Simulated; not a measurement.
# Lattice dynamics of Ca2BrCl (built on the sites of a database entry of CaCl), part 2 of 3

Wanted: phonon frequencies of Ca2BrCl (built on the sites of a database entry of CaCl) and what follows from them.

DFT LDA, scalar-relativistic, plane waves, PAW.

So far. Step 4 (Relaxing to small forces for the phonons): The largest force component left is 0.28 meV/Å and the pressure is 0.000 GPa, within the tolerances set. The cell now holds 26.44 Å³/atom. The relaxed cell has a = 3.662, c = 7.887 Å (conventional setting).

The structure was built from a prototype and need not be the compound's stable phase.

### 5. Linear response at the zone centre

The zone centre comes first: it holds the modes that light can see, as far as symmetry allows. No field response is asked, since the mesh shows no gap.

Contents of input.yaml:

```yaml
crystal:
  lattice:
    - [3.6621542505, 0.0, 0.0]
    - [0.0, 3.6621542505, 0.0]
    - [0.0, 0.0, 7.8867068859]
  atoms:
    - { symbol: Ca, position: [0.0, 0.5, 0.1818888554] }
    - { symbol: Ca, position: [0.5, 0.0, 0.7901328348] }
    - { symbol: Cl, position: [0.0, 0.5, 0.6612450155] }
    - { symbol: Br, position: [0.5, 0.0, 0.3667332943] }
kpoints:
  mp_grid: { grid: [12, 12, 6] }
hamiltonian:
  xc: lda
scf:
  occupations: { method: methfessel_paxton, width: 0.2 }
output:
  eigenvalues: true
phonons:
  method: dfpt
```

On the command line:

```console
$ dft run input.yaml --threads 8 --pin off --max-ram 14336MiB --backend cpu --events-out ev --progress --plain --runs-dir out
```

Numbers of over 12 decimals in the logs are rounded to 6 here.

What it wrote:

```text
zone centre: on kpoints.mp_grid the ground state, and the responses unless they are solved on pairs of k-points, stand on 196 of the mesh's 864 k-points, reduced under 4 symmetry operations, with k and −k counted as one. Each operation leaves every solved displacement unchanged or reverses it
[...]
Crystal: 4 atoms, lattice volume = 105.772 Å³
Basis set: ecut = 420 eV, 2059 PW (Γ), exchange–correlation on 60×60×108 points (8 copies of the dense FFT grid, shifted against one another)
Bands: 21, of which v1, the nominal top of the filled ones, is band 17 counted from 1 (16 counted from 0)
Symmetry: 8 space group operations
k-points: 196 of 864 (irreducible under 4 space group operations, time reversal used)
[...]
SCF iter   1: F=—  HF=-7289.506663 eV  |F-HF|=—  |Δ(HF+E_count)|=         —  Δρ=5.82e-3  dr2=3.33e-2  ethr=1.77e-3  ⟨swp⟩=7.4  Hψ=22970  notcnv=0
[...]
SCF iter  12: F=-7289.496816 eV  HF=-7289.496816 eV  |F-HF|=0.00e0  |Δ(HF+E_count)|=  8.19e-12  S|Δr|=    0.00e0  Δρ=3.48e-8  dr2=3.06e-12  ethr=1.00e-12  ⟨swp⟩=7.1  Hψ=20647  notcnv=0
SCF 1 converged in 12 iterations: F = -7289.496816 eV  dr2 = 3.06e-12
[...]
DFPT response loops at Γ: preconditioner auto → Kerker (q_TF=auto, 2.258 Å⁻¹) (partly filled bands, converged f_vac=0.000); β = 1.00, the filter's whole step (`scf.mixing.beta` (0.50) is not read by the response loops under this deck's `scf.mixing.preconditioner`; to damp them name `kerker` or `kerker_dos`, under which they read `scf.mixing.beta`, and type it under 1.00, their step now; both keys bind the ground state too); Broyden in place of MSR1
SCF converged after 12 iterations
[...]
Free energy (F): -7289.496816 eV
[...]
Internal energy: -7289.498241 eV  (E = F + TS)
E sigma→0 (E₀):  -7289.497172 eV
Entropy (-TS):   0.001426 eV (0.356 meV/atom)
Fermi energy:    7.733994 eV
Step filling:    the computed levels leave a gap of 0.0000 eV = 0.0 smearing widths at the electron count; against every level under it full and every level over it empty, smearing changes F+E_penalty+E_count by +0.616 meV and its σ→0 estimate by +0.260 meV
[...]
--- Band table (eV; the first three rows and the last of 196) ---
  k-point 0: bands = [... 13 lower, 2.5541, 3.5495, 3.5495, 5.7430, 7.5042, 8.1047, 8.9256, 10.5378]
  k-point 1: bands = [... 13 lower, 2.4692, 3.5503, 3.5503, 5.9182, 7.5273, 8.0707, 8.9653, 10.0701]
  k-point 2: bands = [... 13 lower, 2.3057, 3.5518, 3.5518, 6.3043, 7.5841, 7.9925, 8.9567, 9.6172]
  k-point 195: bands = [... 13 lower, 1.9388, 1.9794, 2.4454, 8.3916, 8.3916, 9.5195, 9.6770, 10.1844]
--- Phonons (Γ-DFPT): 8 representative perturbations + reference, on 196 of 864 k-points (Σ response iterations 24) ---
  k mesh reduced under 4 symmetry operations, with k and −k counted as one. Each operation leaves every solved displacement unchanged or reverses it
  ASR residual: 2.491e-5 → 0.000e0 eV/Å²; symmetrization residual: 5.523e-6 eV/Å²
  ASR residual per site (eV/Å²): 8.02e-6 1.69e-5 2.49e-5 5.33e-6
  Γ frequencies (cm⁻¹): 0.00 0.00 0.00 75.85 75.85 107.25 127.42 136.88 136.88 198.02 203.42 203.42
  non-analytic LO–TO correction: not included (Born effective charges unavailable; polar crystals: no LO–TO splitting at Γ)
```

Wall time 39 s (8 threads of AMD EPYC 7R43, shared host); peak memory 1.7 GiB.

This step gave:

```
sum-rule residual before enforcement                    : 2.49e-5 eV/Å²
point group                                             : 4mm
highest optical mode at the zone centre (no LO-TO term) : 203.4 cm⁻¹
lowest optical zone-centre mode                         : 75.85 cm⁻¹
```

Patterns of degenerate modes are one choice out of their space. The modes at Γ (shares of kinetic energy by element, %):

| mode | frequency (cm⁻¹) | symmetry | Ca % | Cl % | Br % |
| --- | --- | --- | --- | --- | --- |
| 1 | 0.0 | acoustic | 41 | 18 | 41 |
| 2 | 0.0 | acoustic | 41 | 18 | 41 |
| 3 | 0.0 | acoustic | 41 | 18 | 41 |
| 4 | 75.8 | E | 52 | 24 | 24 |
| 5 | 75.8 | E | 52 | 24 | 24 |
| 6 | 107.2 | A1 | 53 | 2 | 45 |
| 7 | 127.4 | A1 | 39 | 61 | 0 |
| 8 | 136.9 | E | 65 | 1 | 34 |
| 9 | 136.9 | E | 65 | 1 | 34 |
| 10 | 198.0 | A1 | 67 | 19 | 14 |
| 11 | 203.4 | E | 42 | 57 | 1 |
| 12 | 203.4 | E | 42 | 57 | 1 |

Displacements in mode 4 (75.8 cm⁻¹), the largest set to 1:
```
Ca1  0.05 -0.62  0.00
Ca2 -0.08  1.00  0.00
Cl3 -0.07  0.86  0.00
Br4  0.04 -0.57  0.00
```

Displacements in mode 11 (203.4 cm⁻¹), the largest set to 1:
```
Ca1  0.00  0.09  0.00
Ca2  0.00 -0.80  0.00
Cl3  0.00  1.00  0.00
Br4  0.00 -0.09  0.00
```

Before it was imposed, the acoustic sum rule was missed by 2.5e-5 eV/Å². Small misses are needed for a sound result but don't prove that mesh and cutoff are converged. The lowest optical mode is real, 75.8 cm⁻¹.

### 6. Phonons on a q mesh

Stability and thermal properties need the whole zone. Linear response on a 4×4×2 q mesh gives force constants as far as a supercell of that size would.

input.yaml: that of step 5 with these lines changed.

```diff
@@ -20 +20,9 @@
   method: dfpt
+  qmesh: [4, 4, 2]
+  temperatures: { t_max: 1000, t_step: 50 }
+  qpath:
+    path:
+      - [[0.0, 0.0, 0.0], [0.0, 0.5, 0.0], [0.5, 0.5, 0.0], [0.0, 0.0, 0.0], [0.0, 0.0, 0.5], [0.0, 0.5, 0.5], [0.5, 0.5, 0.5], [0.0, 0.0, 0.5]]
+      - [[0.0, 0.5, 0.0], [0.0, 0.5, 0.5]]
+      - [[0.5, 0.5, 0.0], [0.5, 0.5, 0.5]]
+    npoints: 10
```

What it wrote:

```text
Warning: phonons: the dynamical matrix that this run interpolates holds no multipole term above the dipole-dipole one, and a site of this crystal is no centre of inversion, so its interpolated transverse optical and acoustic branches and sound speeds can stay off near Gamma, and the density of states and the thermodynamics with them. What a run solves at a wave vector of phonons.qpoints, Gamma apart, where the deck admits one, is free of this, and under fd what a larger phonons.supercell samples
[...]
Crystal: 4 atoms, lattice volume = 105.772 Å³
Basis set: ecut = 420 eV, 2059 PW (Γ), exchange–correlation on 60×60×108 points (8 copies of the dense FFT grid, shifted against one another)
Bands: 21, of which v1, the nominal top of the filled ones, is band 17 counted from 1 (16 counted from 0)
Symmetry: 8 space group operations
k-points: 112 of 864 (time reversal used)
[...]
SCF iter   1: F=—  HF=-7289.506652 eV  |F-HF|=—  |Δ(HF+E_count)|=         —  Δρ=5.82e-3  dr2=3.33e-2  ethr=1.77e-3  ⟨swp⟩=7.5  Hψ=13141  notcnv=0
[...]
SCF iter  12: F=-7289.496816 eV  HF=-7289.496816 eV  |F-HF|=9.09e-13  |Δ(HF+E_count)|=  9.09e-12  S|Δr|=    0.00e0  Δρ=3.52e-8  dr2=3.12e-12  ethr=1.00e-12  ⟨swp⟩=7.1  Hψ=11725  notcnv=0
SCF 1 converged in 12 iterations: F = -7289.496816 eV  dr2 = 3.12e-12
[...]
SCF iter   3: F=-7289.496816 eV  HF=-7289.496816 eV  |F-HF|=6.37e-12  |Δ(HF+E_count)|=  2.73e-12  S|Δr|=    0.00e0  Δρ=9.83e-8  dr2=7.61e-12  ethr=1.00e-12  ⟨swp⟩=3.7  Hψ=5664  notcnv=0
SCF 2 converged in 3 iterations: F = -7289.496816 eV  dr2 = 7.61e-12
phonons: the bands overlap, so this run is a metal and interpolates without the dipole-dipole term. If the crystal is really an insulator or semiconductor, its LO-TO splitting is missing
NSCF: frozen V_eff on 112 k-points
WARN: eigensolver did not converge in 13 slots of this pass, the one above among them; of largest residual over every band (k=105): 1 band(s) unlocked (lowest unlocked band 20, counted from 0; max residual 3.30e-4 eV among the unlocked bands, 3.30e-4 eV over every band); of lowest unlocked band (k=0): band 20
[...]
DFPT response loops at q = (0, 0, 0) (fractional): preconditioner auto → Kerker (q_TF=auto, 2.258 Å⁻¹) (partly filled bands, converged f_vac=0.000); β = 1.00, the filter's whole step (`scf.mixing.beta` (0.50) is not read by the response loops under this deck's `scf.mixing.preconditioner`; to damp them name `kerker` or `kerker_dos`, under which they read `scf.mixing.beta`, and type it under 1.00, their step now; both keys bind the ground state too); Broyden in place of MSR1
[...]
SCF converged after 12 iterations
[...]
Free energy (F): -7289.496816 eV
[...]
Internal energy: -7289.498241 eV  (E = F + TS)
E sigma→0 (E₀):  -7289.497172 eV
Entropy (-TS):   0.001426 eV (0.356 meV/atom)
Fermi energy:    7.733994 eV
[...]
--- Band table (eV; the first three rows and the last of 112) ---
  k-point 0: bands = [... 13 lower, 2.5541, 3.5495, 3.5495, 5.7430, 7.5042, 8.1047, 8.9256, 10.5378]
  k-point 1: bands = [... 13 lower, 2.4692, 3.5503, 3.5503, 5.9182, 7.5273, 8.0707, 8.9653, 10.0701]
  k-point 2: bands = [... 13 lower, 2.3057, 3.5518, 3.5518, 6.3043, 7.5841, 7.9925, 8.9567, 9.6172]
  k-point 111: bands = [... 13 lower, 1.9388, 1.9794, 2.4454, 8.3916, 8.3916, 9.5195, 9.6770, 10.1844]
--- Phonons (Γ-DFPT): 8 representative perturbations + reference (Σ response iterations 24) ---
  ASR residual: 2.533e-5 → 0.000e0 eV/Å²; symmetrization residual: 5.636e-6 eV/Å²
  ASR residual per site (eV/Å²): 1.02e-5 1.78e-5 2.53e-5 2.49e-6
[...]
--- Phonons (arbitrary-q DFPT): 12 irreducible q on the 4×4×2 mesh ---
  q = [0.0000, 0.0000, 0.0000] (star 1, of the zone-centre solve; hermiticity 3.44e-6, symmetrization 3.52e-13): -0.00 -0.00 0.00 75.85 75.85 107.25 127.42 136.88 136.88 198.02 203.42 203.42
  q = [0.0000, 0.0000, -0.5000] (star 1, 8 solved perturbations in 1232 linear systems a pass and spin channel, the states on 196 of 864 k-point pairs; hermiticity 3.25e-6, symmetrization 1.65e-12): 40.05 40.05 58.01 59.39 59.39 85.57 139.47 139.47 146.25 181.76 203.02 203.02
  q = [0.0000, 0.2500, 0.0000] (star 4, 12 solved perturbations on 336 of 864 k-point pairs; hermiticity 2.42e-6, symmetrization 3.11e-14): 51.25 53.08 70.70 89.88 91.95 110.51 124.28 139.99 166.34 185.29 187.94 219.87
[...]
sum rule: each row above includes the acoustic sum rule's correction from the zone centre's row sums; it moved no ω² by more than (0.44 cm⁻¹)²
  mesh force constants: q→R imaginary residual 0.00e0; ASR residual 2.533e-5 → 0.000e0 eV/Å²; symmetrization residual 1.776e-15 eV/Å²
  interpolated dispersion: 93 rows × 12 modes
  density of states and harmonic sums: on the 20×20×8 q-mesh, interpolated from the force constants of a 4×4×2 supercell (no non-analytic term)
  largest difference from the sums on the solved wave vectors: F 2.74e-2 eV, S 3.53e-5 and C_V 8.00e-6 eV/K
  zero-point energy: 0.097994 eV/cell   skipped modes (ω ≤ 0): 3   left out of the sums: 7.81e-5 of the cell's modes: C_V's classical limit lies that fraction below 3 k_B per atom; for a crystal, a wire or a layer, F and S can be off by more, and a phonons.interpolated_qmesh denser along its periods is the remedy for the sampling
```

The job ended after 11 min (8 threads; peak memory 3.2 GiB).

This step gave:

```
sum-rule residual before enforcement                    : 2.53e-5 eV/Å²
lowest frequency on the path                            : 0 cm⁻¹
highest frequency on the path or at a solved wavevector : 235.6 cm⁻¹
lowest mode on the q mesh (acoustic modes at Γ apart)   : 39.01 cm⁻¹
```

Frequencies (cm⁻¹) solved at each irreducible wavevector; negative means imaginary. Frequencies by wavevector, by row:

| q in reciprocal lattice units | star | mode 1 | mode 2 | mode 3 | mode 4 | mode 10 | mode 11 | mode 12 |
| --- | --- | --- | --- | --- | --- | --- | --- | --- |
| 0 0 0 | 1 | 0 | 0 | 0 | 75.8 | 198 | 203.4 | 203.4 |
| 0 0 -0.5 | 1 | 40 | 40 | 58 | 59.4 | 181.8 | 203 | 203 |
| 0 0.25 0 | 4 | 51.2 | 53.1 | 70.7 | 89.9 | 185.3 | 187.9 | 219.9 |
| 0 0.25 -0.5 | 4 | 39 | 59.6 | 75.3 | 84.6 | 184.7 | 187.7 | 223.4 |
| 0 -0.5 0 | 2 | 67.7 | 77 | 88.2 | 88.6 | 192.8 | 206 | 235 |
| 0 -0.5 -0.5 | 2 | 66.1 | 71.3 | 88.5 | 91.4 | 186.7 | 212.1 | 235.6 |
| 0.25 0.25 0 | 4 | 68 | 80.3 | 85 | 90.5 | 179.2 | 201.6 | 210.7 |
| 0.25 0.25 -0.5 | 4 | 59.2 | 81.9 | 83.6 | 98.4 | 178.9 | 205.6 | 210.8 |
| 0.25 -0.5 0 | 4 | 82.3 | 89 | 91.2 | 108.8 | 187.8 | 206.8 | 219.4 |
| 0.25 -0.5 -0.5 | 4 | 76.1 | 85.7 | 95.6 | 109.7 | 187.9 | 207.2 | 219.8 |
| -0.5 -0.5 0 | 1 | 100.1 | 106.1 | 106.7 | 111.1 | 179.8 | 219.6 | 219.6 |
| -0.5 -0.5 -0.5 | 1 | 91.6 | 106.8 | 106.8 | 108.4 | 177.1 | 220.4 | 220.4 |

Interpolated from a 4×4×2 q mesh. The phonon branches at the labelled points (cm⁻¹):

| point | branch 1 | branch 2 | branch 3 | branch 4 | branch 9 | branch 10 | branch 11 | branch 12 |
| --- | --- | --- | --- | --- | --- | --- | --- | --- |
| Γ | 0 | 0 | 0 | 76 | 137 | 198 | 203 | 203 |
| halfway | 51 | 53 | 71 | 90 | 166 | 185 | 188 | 220 |
| X | 68 | 77 | 88 | 89 | 158 | 193 | 206 | 235 |
| halfway | 82 | 89 | 91 | 109 | 173 | 188 | 207 | 219 |
| M | 100 | 106 | 107 | 111 | 180 | 180 | 220 | 220 |
| halfway | 68 | 80 | 85 | 90 | 166 | 179 | 202 | 211 |
| Γ | 0 | 0 | 0 | 76 | 137 | 198 | 203 | 203 |
| halfway | 24 | 24 | 36 | 70 | 138 | 191 | 203 | 203 |
| Z | 40 | 40 | 58 | 59 | 146 | 182 | 203 | 203 |
| halfway | 39 | 60 | 75 | 85 | 162 | 185 | 188 | 223 |
| R | 66 | 71 | 88 | 91 | 158 | 187 | 212 | 236 |
| halfway | 76 | 86 | 96 | 110 | 172 | 188 | 207 | 220 |
| A | 92 | 107 | 107 | 108 | 177 | 177 | 220 | 220 |
| halfway | 59 | 82 | 84 | 98 | 162 | 179 | 206 | 211 |
| Z | 40 | 40 | 58 | 59 | 146 | 182 | 203 | 203 |
| jump to X | 68 | 77 | 88 | 89 | 158 | 193 | 206 | 235 |
| halfway | 69 | 71 | 88 | 90 | 158 | 189 | 210 | 235 |
| R | 66 | 71 | 88 | 91 | 158 | 187 | 212 | 236 |
| jump to M | 100 | 106 | 107 | 111 | 180 | 180 | 220 | 220 |
| halfway | 95 | 107 | 109 | 109 | 178 | 178 | 220 | 220 |
| A | 92 | 107 | 107 | 108 | 177 | 177 | 220 | 220 |

The phonon density of states has structure finer than the step of the table below, so its rows give means over 5 cm⁻¹, whole bins alone (the curve runs from 1 to 237 cm⁻¹). Peaks (cm⁻¹: height): 77.0: 0.0932, 91.0: 0.138, 117.0: 0.107, 127.0: 0.105, 141.0: 0.0895, 175.0: 0.112, 217.0: 0.0937.

Tetrahedra on a 20×20×8 mesh, mean over bins of 2 cm-1. Interpolated from a 4×4×2 q mesh. Table of phonon density of states by wavenumber; means over each step:

wavenumber (cm⁻¹), phonon density of states (1/cm⁻¹/cell) and a bar:
```
        5      0.000 
       10      0.001 
       15      0.001 
       20      0.003 #
       25      0.005 #
       30      0.010 ##
       35      0.013 ###
       40      0.014 ###
       45      0.017 ####
       50      0.021 #####
       55      0.025 ######
       60      0.033 ########
       65      0.049 ############
       70      0.074 ##################
       75      0.087 #####################
       80      0.081 ####################
       85      0.085 #####################
       90      0.123 ##############################
       95      0.108 ##########################
      100      0.083 ####################
      105      0.086 #####################
      110      0.089 ######################
      115      0.094 #######################
      120      0.085 #####################
      125      0.083 ####################
      130      0.074 ##################
      135      0.057 ##############
      140      0.084 #####################
      145      0.056 ##############
      150      0.033 ########
      155      0.030 #######
      160      0.035 #########
      165      0.038 #########
      170      0.055 #############
      175      0.088 ######################
      180      0.066 ################
      185      0.064 ################
      190      0.067 ################
      195      0.041 ##########
      200      0.060 ###############
      205      0.057 ##############
      210      0.042 ##########
      215      0.061 ###############
      220      0.061 ###############
      225      0.028 #######
      230      0.023 ######
```

(Part 2 of 3 ends here.)

[Logs are printed without paths, hosts, clocks, repeated set-up lines and the standing remarks that a program may print on its own settings, such as how far it seeks lower states.]

[Hosts, paths, dates, database ids (printed as entryN), source tags and the programs' standing remarks are cut or masked in the printed files.]
